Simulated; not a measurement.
# What other settings do to the phonons of MoS3 (built on the sites of a database entry of WO3)

Wanted: the effect of changed and faulty phonon settings on MoS3 (built on the sites of a database entry of WO3).

Method: DFT PBEsol, scalar-relativistic, plane waves, PseudoDojo norm-conserving pseudopotentials.

The structure was built from a prototype and need not be the compound's stable phase.

## Step 1: Set-up

The structure is cubic, space group Pm-3m (No. 221). The conventional cell has a = 4.630 Å, b = 4.630 Å, c = 4.630 Å, α = 90.00°, β = 90.00°, γ = 90.00°. Nearest to Mo lie 6 S at 2.31 Å. S has 2 Mo at 2.31 Å nearest. Farther neighbours and most contacts between anions are not listed.

## Step 2: Zone-centre response

The cell comes from relaxations at this level that are not shown. The zone centre comes first: it holds the modes that light can see, as far as symmetry allows. No field response is asked, since the mesh shows no gap.

input.yaml reads:

```yaml
crystal:
  lattice:
    - [4.6295550062, 0.0, 0.0]
    - [0.0, 4.6295550062, 0.0]
    - [0.0, 0.0, 4.6295550062]
  atoms:
    - { symbol: Mo, position: [0.0, 0.0, 0.0] }
    - { symbol: S, position: [0.0, 0.0, 0.5] }
    - { symbol: S, position: [0.0, 0.5, 0.0] }
    - { symbol: S, position: [0.5, 0.0, 0.0] }
kpoints:
  mp_grid: { grid: [8, 8, 8] }
hamiltonian:
  xc: pbesol
  pseudopotentials: { kind: nc, accuracy: standard }
scf:
  occupations: { method: methfessel_paxton, width: 0.15 }
output:
  eigenvalues: true
phonons:
  method: dfpt
```

Launch:

```sh
dft run input.yaml --threads 4 --pin off --max-ram 7168MiB --backend cpu --events-out ev --progress --plain --runs-dir out
```

Numbers of over 12 decimals in the logs are rounded to 6 here.

The program printed:

```text
zone centre: on kpoints.mp_grid the ground state, and the responses unless they are solved on pairs of k-points, stand on 125 of the mesh's 512 k-points, reduced under 8 symmetry operations, with k and −k counted as one. Each operation leaves every solved displacement unchanged or reverses it
Engine: dft, aarch64-unknown-linux-gnu
Pseudopotentials: kind: nc
Pseudopotential: Mo, nc, valence charge 14, recommended cutoff 1088.45545 eV (normal), Mo.nc.paw (PseudoDojo's, or run here from an input of PseudoDojo's; its table is named by hamiltonian.pseudopotentials.accuracy)
Pseudopotential: S, nc, valence charge 6, recommended cutoff 707.496042 eV (normal), S.nc.paw (PseudoDojo's, or run here from an input of PseudoDojo's; its table is named by hamiltonian.pseudopotentials.accuracy)
Functional definition: PBEsol
  exchange = pbesol_x
  correlation = pbesol_c
Crystal: 4 atoms, lattice volume = 99.224 Å³
Basis set: ecut = 1088.45545 eV, 8217 PW (Γ), exchange–correlation on 100×100×100 points (8 copies of the dense FFT grid, shifted against one another)
Bands: 20, of which v1, the nominal top of the filled ones, is band 16 counted from 1 (15 counted from 0)
Symmetry: 48 space group operations
k-points: 125 of 512 (irreducible under 8 space group operations)
Non-local potential: Mo, projectors of the file, l = 0: 2, l = 1: 2, l = 2: 2
Non-local potential: S, projectors of the file, l = 0: 2, l = 1: 2, l = 2: 2
Initial density: superposition of atomic densities (chi_scale 0.1, normalization cell, long waves kept (reshape's long-wave potential 0.00 eV rms))
Initial wavefunctions: pseudopotential atomic-orbital guess
Functional: x = pbesol(κ = 0.804, μ = 0.123457), c = pbesol(β = 0.046)
SCF iter   1: F=—  HF=-2812.871359 eV  |F-HF|=—  |Δ(HF+E_count)|=         —  Δρ=6.75e-2  dr2=7.07e0  ethr=3.10e-3  ⟨swp⟩=7.8  Hψ=15303  notcnv=0
preconditioner: auto → LDOS  [metal: Δε(μ)=0.006 eV  Ē_g=7.456 eV  σ=0.150 eV  W_gap=0.03  n_scr=18 (ndim 8)  ℏωp=18.3 eV  f_vac=0.103  D(μ)=4.35/eV (n_scr^D=32)  β→1.0]
SCF iter   2: F=—  HF=-2811.737202 eV  |F-HF|=—  |Δ(HF+E_count)|=    1.13e0  S|Δr|=    0.00e0  Δρ=1.30e-2  dr2=6.89e-2  ethr=3.10e-3  ⟨swp⟩=7.8  Hψ=24799  notcnv=0
automatic band count: the SCF goes on with 24 bands, as 20 were too few: they end inside the smearing window of the response
SCF iter   3: F=—  HF=-2811.735598 eV  |F-HF|=—  |Δ(HF+E_count)|=   1.60e-3  S|Δr|=    0.00e0  Δρ=3.10e-3  dr2=1.11e-2  ethr=2.15e-4  ⟨swp⟩=2.8  Hψ=5866  notcnv=0  defer=234
SCF iter   4: F=—  HF=-2811.734238 eV  |F-HF|=—  |Δ(HF+E_count)|=   1.36e-3  S|Δr|=    0.00e0  Δρ=3.03e-4  dr2=7.29e-5  ethr=3.48e-5  ⟨swp⟩=1.7  Hψ=2940  notcnv=0  defer=234
SCF iter   5: F=—  HF=-2811.734256 eV  |F-HF|=—  |Δ(HF+E_count)|=   1.81e-5  S|Δr|=    0.00e0  Δρ=3.85e-5  dr2=1.67e-6  ethr=2.28e-7  ⟨swp⟩=3.4  Hψ=5856  notcnv=0  defer=234
SCF iter   6: F=—  HF=-2811.733987 eV  |F-HF|=—  |Δ(HF+E_count)|=   2.69e-4  S|Δr|=    0.00e0  Δρ=5.83e-6  dr2=3.48e-8  ethr=5.20e-9  ⟨swp⟩=2.4  Hψ=4678  notcnv=0  defer=234
SCF iter   7: F=—  HF=-2811.733987 eV  |F-HF|=—  |Δ(HF+E_count)|=   1.15e-8  S|Δr|=    0.00e0  Δρ=5.36e-7  dr2=1.60e-10  ethr=1.09e-10  ⟨swp⟩=2.5  Hψ=4743  notcnv=0  defer=234
SCF iter   8: F=-2811.733987 eV  HF=-2811.733987 eV  |F-HF|=2.73e-12  |Δ(HF+E_count)|=  9.91e-11  S|Δr|=    0.00e0  Δρ=7.38e-8  dr2=9.36e-13  ethr=1.00e-12  ⟨swp⟩=16.0  Hψ=24283  notcnv=0
SCF 1 converged in 8 iterations: F = -2811.733987 eV  dr2 = 9.36e-13
DFPT response loops at Γ: preconditioner auto → Kerker (q_TF=auto, 2.259 Å⁻¹) (partly filled bands, converged f_vac=0.143); β = 1.00, the filter's whole step (`scf.mixing.beta` (0.50) is not read by the response loops under this deck's `scf.mixing.preconditioner`; to damp them name `kerker` or `kerker_dos`, under which they read `scf.mixing.beta`, and type it under 1.00, their step now; both keys bind the ground state too); Broyden in place of MSR1
SCF converged after 8 iterations
Stability not checked: this state was not tested for a lower state beside it, because cold or Methfessel-Paxton smearing, or corrected tetrahedra, fill the levels in a way that the test cannot read (fill_not_monotonic; see scf.lower_state_search)
Free energy (F): -2811.733987 eV
Harris-Foulkes:  -2811.733987 eV  (|F-HF|=2.73e-12)
Internal energy: -2811.736947 eV  (E = F + TS)
E sigma→0 (E₀):  -2811.734727 eV
Entropy (-TS):   0.002960 eV (0.740 meV/atom)
Fermi energy:    5.308875 eV
Step filling:    the computed levels leave a gap of 0.0354 eV = 0.2 smearing widths at the electron count; against every level under it full and every level over it empty, smearing changes F+E_penalty+E_count by +2.965 meV and its σ→0 estimate by +2.225 meV
--- Per-component energies (eV) ---
  E_band       = -299.532296
  E_kinetic    = 914.546214
  E_local      = -2841.175807  (includes V_loc(G=0)·N_el)
  E_nonlocal   = 359.378586
  E_hartree    = 900.581074
  E_xc         = -532.784715
  E_vxc        = -533.443429  (∫ρ·V_xc dr)
  E_ewald      = -1612.282299
  E_smearing   = 0.002960  (= −TS)
  E_closure    = -0.000000  (closes the sum)
  Σ components = -2811.733987   (vs F -2811.733987, Δ=0.00e0)
--- Band table (eV; the first three rows and the last of 125) ---
  k-point 0: bands = [... 12 lower, 3.6643, 4.2415, 4.2415, 4.2415, 4.9548, 4.9548, 4.9548, 6.0237, ... 4 higher]
  k-point 1: bands = [... 12 lower, 3.6692, 4.1691, 4.2315, 4.5645, 4.5645, 5.2210, 5.2210, 6.0290, ... 4 higher]
  k-point 2: bands = [... 12 lower, 3.5024, 3.6812, 4.0041, 4.6840, 4.6840, 5.9616, 5.9616, 6.0399, ... 4 higher]
  k-point 124: bands = [... 12 lower, 0.3685, 5.7851, 5.7851, 5.7851, 7.1005, 7.1005, 7.1005, 9.9567, ... 4 higher]
--- Phonons (Γ-DFPT): 3 representative perturbations + reference, on 125 of 512 k-points (Σ response iterations 9) ---
  k mesh reduced under 8 symmetry operations, with k and −k counted as one. Each operation leaves every solved displacement unchanged or reverses it
  ASR residual: 5.210e-5 → 0.000e0 eV/Å²; symmetrization residual: 2.400e-5 eV/Å²
  ASR residual per site (eV/Å²): 5.21e-5 4.51e-5 4.51e-5 4.51e-5
  Γ frequencies (cm⁻¹): 0.00 0.00 0.00 56.12 56.12 56.12 107.32 107.32 107.32 378.05 378.05 378.05
  non-analytic LO–TO correction: not included (Born effective charges unavailable; polar crystals: no LO–TO splitting at Γ)
```

Run time: 79 s. Hardware: 4 threads of Arm Neoverse V2, shared host; peak memory 3.3 GiB.

In the SCF lines HF is the Harris–Foulkes energy and dr2 the Hartree energy of the density residual, in eV; the loop may stop once dr2 is under the threshold and the program's other checks hold. Hψ counts applications of the Hamiltonian.

Numbers from this step:

| Property | Result |
| --- | --- |
| volume per atom | 24.81 Å³ |
| gap on the k-mesh | 0 eV |
| sum-rule residual before enforcement | 5.21e-5 eV/Å² |
| point group | m-3m |
| highest optical mode at the zone centre (no LO-TO term) | 378.1 cm⁻¹ |
| lowest optical zone-centre mode | 56.12 cm⁻¹ |

Patterns of degenerate modes are one choice out of their space. The modes at Γ (shares of kinetic energy by element, %):

```csv
mode,frequency (cm⁻¹),symmetry,Mo %,S %
1,0.0,acoustic,50,50
2,0.0,acoustic,50,50
3,0.0,acoustic,50,50
4,56.1,T1u,44,56
5,56.1,T1u,44,56
6,56.1,T1u,44,56
7,107.3,T2u,0,100
8,107.3,T2u,0,100
9,107.3,T2u,0,100
10,378.1,T1u,6,94
11,378.1,T1u,6,94
12,378.1,T1u,6,94
```

Displacements in mode 6 (56.1 cm⁻¹), the largest set to 1:
```
Mo1  0.03  0.72  0.24
S2  -0.04 -1.00 -0.06
S3  -0.04 -0.17 -0.33
S4  -0.01 -1.00 -0.33
```

Displacements in mode 11 (378.1 cm⁻¹), the largest set to 1:
```
Mo1  0.00  0.00 -0.16
S2   0.00  0.00  1.00
S3   0.00  0.00 -0.26
S4   0.00  0.00 -0.26
```

Before it was imposed, the acoustic sum rule was missed by 5.2e-5 eV/Å². Small misses are needed for a sound result but don't prove that mesh and cutoff are converged. The lowest optical mode is real, 56.1 cm⁻¹.

## Step 3: Response at finite wavevector

Stability and thermal properties need the whole zone. Linear response on a 2×2×2 q mesh gives force constants as far as a supercell of that size would.

Edit input.yaml of step 2 so:

```diff
@@ -21 +21,8 @@
   method: dfpt
+  qmesh: [2, 2, 2]
+  temperatures: { t_max: 1000, t_step: 50 }
+  qpath:
+    path:
+      - [[0.0, 0.0, 0.0], [0.0, 0.5, 0.0], [0.5, 0.5, 0.0], [0.0, 0.0, 0.0], [0.5, 0.5, 0.5], [0.0, 0.5, 0.0]]
+      - [[0.5, 0.5, 0.5], [0.5, 0.5, 0.0]]
+    npoints: 10
```

The program printed:

```text
[...]
Crystal: 4 atoms, lattice volume = 99.224 Å³
Basis set: ecut = 1088.45545 eV, 8217 PW (Γ), exchange–correlation on 100×100×100 points (8 copies of the dense FFT grid, shifted against one another)
Bands: 20, of which v1, the nominal top of the filled ones, is band 16 counted from 1 (15 counted from 0)
Symmetry: 48 space group operations
k-points: 35 of 512
[...]
SCF iter   1: F=—  HF=-2812.871240 eV  |F-HF|=—  |Δ(HF+E_count)|=         —  Δρ=6.75e-2  dr2=7.07e0  ethr=3.10e-3  ⟨swp⟩=7.7  Hψ=4240  notcnv=0
[...]
SCF iter   8: F=-2811.733987 eV  HF=-2811.733987 eV  |F-HF|=1.82e-12  |Δ(HF+E_count)|=  7.91e-11  S|Δr|=    0.00e0  Δρ=6.62e-8  dr2=1.21e-12  ethr=1.00e-12  ⟨swp⟩=15.6  Hψ=6682  notcnv=0
SCF 1 converged in 8 iterations: F = -2811.733987 eV  dr2 = 1.21e-12
[...]
iter 1 solved again at ethr=2.02e-6 eV; its pass at ethr=3.10e-3 eV (dr2=6.47e-4 eV) is discarded
SCF iter   1: F=—  HF=-2811.734253 eV  |F-HF|=—  |Δ(HF+E_count)|=         —  Δρ=3.84e-6  dr2=6.72e-9  ethr=2.02e-6  ⟨swp⟩=3.7  Hψ=6584  notcnv=0
eigensolver tolerance schedule: the retry pair's looser diagonalisation over-reported the residual by 96255.90 of it (diagonalisation noise at an unbounded share of the residual, at the tolerance the schedule requests for it); recorded, not acted on — ethr = c·dr2/N_el stays at c = 1.0e-1
[...]
SCF iter   2: F=—  HF=-2811.733987 eV  |F-HF|=—  |Δ(HF+E_count)|=   2.66e-4  S|Δr|=    0.00e0  Δρ=3.19e-6  dr2=4.61e-9  ethr=2.10e-11  ⟨swp⟩=5.4  Hψ=2793  notcnv=0
[...]
SCF iter   7: F=-2811.733987 eV  HF=-2811.733987 eV  |F-HF|=3.64e-12  |Δ(HF+E_count)|=  1.86e-11  S|Δr|=    0.00e0  Δρ=1.12e-7  dr2=5.72e-12  ethr=1.00e-12  ⟨swp⟩=2.9  Hψ=2369  notcnv=0
SCF 2 converged in 7 iterations: F = -2811.733987 eV  dr2 = 5.72e-12
phonons: the bands overlap, so this run is a metal and interpolates without the dipole-dipole term. If the crystal is really an insulator or semiconductor, its LO-TO splitting is missing
NSCF: frozen V_eff on 35 k-points
WARN: eigensolver did not converge in 9 slots of this pass, the one above among them; of largest residual over every band (k=27): 1 band(s) unlocked (lowest unlocked band 23, counted from 0; max residual 2.11e-3 eV among the unlocked bands, 2.11e-3 eV over every band); of lowest unlocked band (k=3): band 23
[...]
DFPT response loops at q = (0, 0, 0) (fractional): preconditioner auto → Kerker (q_TF=auto, 2.259 Å⁻¹) (partly filled bands, converged f_vac=0.143); β = 1.00, the filter's whole step (`scf.mixing.beta` (0.50) is not read by the response loops under this deck's `scf.mixing.preconditioner`; to damp them name `kerker` or `kerker_dos`, under which they read `scf.mixing.beta`, and type it under 1.00, their step now; both keys bind the ground state too); Broyden in place of MSR1
[...]
SCF converged after 8 iterations
[...]
Free energy (F): -2811.733987 eV
[...]
Internal energy: -2811.736947 eV  (E = F + TS)
E sigma→0 (E₀):  -2811.734727 eV
Entropy (-TS):   0.002960 eV (0.740 meV/atom)
Fermi energy:    5.308875 eV
[...]
--- Band table (eV; the first three rows and the last of 35) ---
  k-point 0: bands = [... 12 lower, 3.6643, 4.2415, 4.2415, 4.2415, 4.9548, 4.9548, 4.9548, 6.0237, ... 4 higher]
  k-point 1: bands = [... 12 lower, 3.6692, 4.1691, 4.2315, 4.5645, 4.5645, 5.2210, 5.2210, 6.0290, ... 4 higher]
  k-point 2: bands = [... 12 lower, 3.5024, 3.6812, 4.0041, 4.6840, 4.6840, 5.9616, 5.9616, 6.0399, ... 4 higher]
  k-point 34: bands = [... 12 lower, 0.3685, 5.7851, 5.7851, 5.7851, 7.1005, 7.1005, 7.1005, 9.9567, ... 4 higher]
--- Phonons (Γ-DFPT): 3 representative perturbations + reference (Σ response iterations 7) ---
  ASR residual: 5.320e-5 → 0.000e0 eV/Å²; symmetrization residual: 9.537e-6 eV/Å²
  ASR residual per site (eV/Å²): 9.54e-6 5.32e-5 5.32e-5 5.32e-5
[...]
--- Phonons (arbitrary-q DFPT): 4 irreducible q on the 2×2×2 mesh ---
  q = [0.0000, 0.0000, 0.0000] (star 1, of the zone-centre solve; hermiticity 1.37e-6, symmetrization 1.69e-14): -0.00 -0.00 0.00 56.12 56.12 56.12 107.32 107.32 107.32 378.05 378.05 378.05
  q = [0.0000, 0.0000, -0.5000] (star 3, 7 solved perturbations in 775 linear systems a pass and spin channel, the states on 125 of 512 k-point pairs; hermiticity 7.02e-8, symmetrization 1.54e-13, the responses' own estimated error 7.3e-5 eV/Å²): -46.38 -46.38 82.05 82.05 119.20 139.85 157.80 157.80 176.27 366.29 366.29 421.60
[...]
sum rule: each row above includes the acoustic sum rule's correction from the zone centre's row sums; it moved no ω² by more than (0.67 cm⁻¹)²
  mesh force constants: q→R imaginary residual 1.53e-46; ASR residual 5.320e-5 → 0.000e0 eV/Å²; symmetrization residual 2.132e-14 eV/Å²
  interpolated dispersion: 62 rows × 12 modes
  density of states and harmonic sums: on the 14×14×14 q-mesh, interpolated from the force constants of a 2×2×2 supercell (no non-analytic term)
  largest difference from the sums on the solved wave vectors: F 3.88e-1 eV, S 5.22e-4 and C_V 1.37e-4 eV/K
  zero-point energy: 0.124513 eV/cell   skipped modes (ω ≤ 0): 135, of them read as no rigid motion or as one in doubt: 132 (9.428e-1 modes/cell left out, lowest -218.29 cm⁻¹)   left out of the sums: 7.87e-2 of the cell's modes: C_V's classical limit lies that fraction below 3 k_B per atom; for a crystal, a wire or a layer, F and S can be off by more, and a phonons.interpolated_qmesh denser along its periods is the remedy for the sampling
```

The job ended after 5.9 min (4 threads; peak memory 2.5 GiB).

This step gave:

```yaml
sum_rule_residual_before_enforcement: 5.32e-5 eV/Å²
lowest_frequency_on_the_path: -218.3 cm⁻¹
highest_frequency_on_the_path_or_at_a_solved_wavevector: 507.3 cm⁻¹
lowest_mode_on_the_q_mesh_acoustic_modes_at_gamma_apart: -218.3 cm⁻¹
```

Frequencies (cm⁻¹) solved at each irreducible wavevector; negative means imaginary. Frequencies by wavevector, by row:

```csv
q in reciprocal lattice units,star,mode 1,mode 2,mode 3,mode 4,mode 10,mode 11,mode 12
0 0 0,1,0,0,0,56.1,378.1,378.1,378.1
0 0 -0.5,3,-46.4,-46.4,82,82,366.3,366.3,421.6
0 -0.5 -0.5,3,-73.5,-14.3,102.1,130.5,227.9,353,466.9
-0.5 -0.5 -0.5,1,-218.3,-218.3,-9.7,-9.7,225.4,225.4,507.3
```

Symmetry leaves 4 wavevectors to solve. The lowest mode among them, the acoustic zeros apart, lies at q = (-0.5, -0.5, -0.5) and is imaginary, 218.3i cm⁻¹, so the energy falls along it.

## Step 4: Test: a typed displacement of 0.3 Å

The change under test: a typed displacement of 0.3 Å. A short step drowns in force noise and a long one picks up anharmonic terms. Against the base run the input also has finite displacements, to which this key belongs, in place of linear response, in the unit cell and a cap on SCF iterations.

input.yaml, the sections that differ from step 3:

```yaml
scf:
  occupations: { method: methfessel_paxton, width: 0.15 }
  max_iter: 100
phonons:
  method: fd
  supercell: [1, 1, 1]
  amplitude: 0.3
# crystal, kpoints, hamiltonian, output: as in step 3
```

The program printed:

```text
Engine: dft, aarch64-unknown-linux-gnu
Pseudopotentials: kind: nc
Pseudopotential: Mo, nc, valence charge 14, recommended cutoff 1088.45545 eV (normal), Mo.nc.paw (PseudoDojo's, or run here from an input of PseudoDojo's; its table is named by hamiltonian.pseudopotentials.accuracy)
Pseudopotential: S, nc, valence charge 6, recommended cutoff 707.496042 eV (normal), S.nc.paw (PseudoDojo's, or run here from an input of PseudoDojo's; its table is named by hamiltonian.pseudopotentials.accuracy)
Functional definition: PBEsol
  exchange = pbesol_x
  correlation = pbesol_c
Crystal: 4 atoms, lattice volume = 99.224 Å³
Basis set: ecut = 1088.45545 eV, 8217 PW (Γ), exchange–correlation on 100×100×100 points (8 copies of the dense FFT grid, shifted against one another)
Bands: 20, of which v1, the nominal top of the filled ones, is band 16 counted from 1 (15 counted from 0)
Symmetry: 48 space group operations
k-points: 35 of 512
Non-local potential: Mo, projectors of the file, l = 0: 2, l = 1: 2, l = 2: 2
Non-local potential: S, projectors of the file, l = 0: 2, l = 1: 2, l = 2: 2
Initial density: superposition of atomic densities (chi_scale 0.1, normalization cell, long waves kept (reshape's long-wave potential 0.00 eV rms))
Initial wavefunctions: pseudopotential atomic-orbital guess
Functional: x = pbesol(κ = 0.804, μ = 0.123457), c = pbesol(β = 0.046)
SCF iter   1: F=—  HF=-2812.871241 eV  |F-HF|=—  |Δ(HF+E_count)|=         —  Δρ=6.75e-2  dr2=7.07e0  ethr=3.10e-3  ⟨swp⟩=7.7  Hψ=4240  notcnv=0
preconditioner: auto → LDOS  [metal: Δε(μ)=0.006 eV  Ē_g=7.456 eV  σ=0.150 eV  W_gap=0.03  n_scr=18 (ndim 8)  ℏωp=18.3 eV  f_vac=0.103  D(μ)=4.35/eV (n_scr^D=32)  β→1.0]
SCF iter   2: F=—  HF=-2811.742378 eV  |F-HF|=—  |Δ(HF+E_count)|=    1.13e0  S|Δr|=    0.00e0  Δρ=1.33e-2  dr2=7.09e-2  ethr=3.10e-3  ⟨swp⟩=3.4  Hψ=1803  notcnv=0
SCF iter   3: F=—  HF=-2811.735416 eV  |F-HF|=—  |Δ(HF+E_count)|=   6.96e-3  S|Δr|=    0.00e0  Δρ=2.94e-3  dr2=1.03e-2  ethr=2.22e-4  ⟨swp⟩=2.5  Hψ=1262  notcnv=0
SCF iter   4: F=—  HF=-2811.734261 eV  |F-HF|=—  |Δ(HF+E_count)|=   1.16e-3  S|Δr|=    0.00e0  Δρ=3.13e-4  dr2=7.19e-5  ethr=3.23e-5  ⟨swp⟩=2.1  Hψ=865  notcnv=0
SCF iter   5: F=—  HF=-2811.734260 eV  |F-HF|=—  |Δ(HF+E_count)|=   4.21e-7  S|Δr|=    0.00e0  Δρ=5.22e-5  dr2=1.48e-6  ethr=2.25e-7  ⟨swp⟩=2.5  Hψ=1341  notcnv=0
SCF iter   6: F=—  HF=-2811.733987 eV  |F-HF|=—  |Δ(HF+E_count)|=   2.73e-4  S|Δr|=    0.00e0  Δρ=1.14e-5  dr2=1.05e-7  ethr=4.62e-9  ⟨swp⟩=2.4  Hψ=1313  notcnv=0
SCF iter   7: F=—  HF=-2811.733987 eV  |F-HF|=—  |Δ(HF+E_count)|=   7.94e-9  S|Δr|=    0.00e0  Δρ=1.57e-6  dr2=2.86e-9  ethr=3.30e-10  ⟨swp⟩=2.4  Hψ=1044  notcnv=0
SCF iter   8: F=-2811.733987 eV  HF=-2811.733987 eV  |F-HF|=7.28e-12  |Δ(HF+E_count)|=  5.59e-11  S|Δr|=    0.00e0  Δρ=2.18e-7  dr2=1.84e-11  ethr=3.13e-12  ⟨swp⟩=8.3  Hψ=4265  notcnv=0
SCF 1 converged in 8 iterations: F = -2811.733987 eV  dr2 = 1.84e-11
Symmetry: 6 space group operations
k-points: 65 of 512 (time reversal used)
[...]
SCF 2 converged in 8 iterations: F = -2811.616627 eV  dr2 = 2.81e-11
the energy (the solve's Lagrangian) of displaced member 1 of 2 of the harmonic batch, -2811.616627 eV, differs from the undisplaced reference's, -2811.733987 eV, by +1.174e-1 eV, where the forces at the two ends of the step give +4.237e-2 eV to within 4.257e-2 eV. The harmonic force constants take this member's forces where this step is served; under a hybrid those of a shorter step can be a saddle point's
WARN: the harmonic batch is taken at displacements of 0.01875 Å and a dr2 threshold of 1.0e-9 eV from here on, in place of the typed 0.3 Å and 1.0e-9 eV, a step that its levels, its solves or its constants may not bear out (scf.occupations.method, Limitations) (it failed: phonons by finite displacements: displaced member 1 of 2 was refused: over the displacement of 3.000e-1 Å its energy is +7.499e-2 eV off what the forces predict from the undisplaced supercell's, where one energy surface allows 4.257e-2 eV and two solves of one state 1.120e-3 eV more. As a rule the two cells are on different electronic states, whose forces give no force constants. [rest of the remark cut]
[...]
SCF 3 converged in 8 iterations: F = -2811.733987 eV  dr2 = 1.84e-11
[...]
SCF 4 converged in 6 iterations: F = -2811.733327 eV  dr2 = 9.78e-12
Symmetry: 2 space group operations
k-points: 150 of 512 (time reversal used)
[...]
SCF 5 converged in 6 iterations: F = -2811.732971 eV  dr2 = 1.24e-11
the harmonic batch is solved at displacements of 0.009375 Å and a dr2 threshold of 8.8e-10 eV too, to whose constants those of 0.01875 Å and 1.0e-9 eV are held (scf.occupations.method, Limitations)
[...]
SCF 6 converged in 8 iterations: F = -2811.733987 eV  dr2 = 1.84e-11
[...]
SCF 7 converged in 6 iterations: F = -2811.733823 eV  dr2 = 1.71e-12
```

It took 60 s on 4 threads; peak memory 1.1 GiB.

The run was cut off at the time limit after its SCF cycle had converged; no result of it is taken.

The program's message: “Warning: RAYON_NUM_THREADS=4 ignore”

The fault put into the input: a displacement far too long.

(Part 1 of 2 ends here.)

[Logs are printed without paths, hosts, clocks, repeated set-up lines and the standing remarks that a program may print on its own settings, such as how far it seeks lower states.]

[Hosts, paths, dates, database ids (printed as entryN), source tags and the programs' standing remarks are cut or masked in the printed files.]
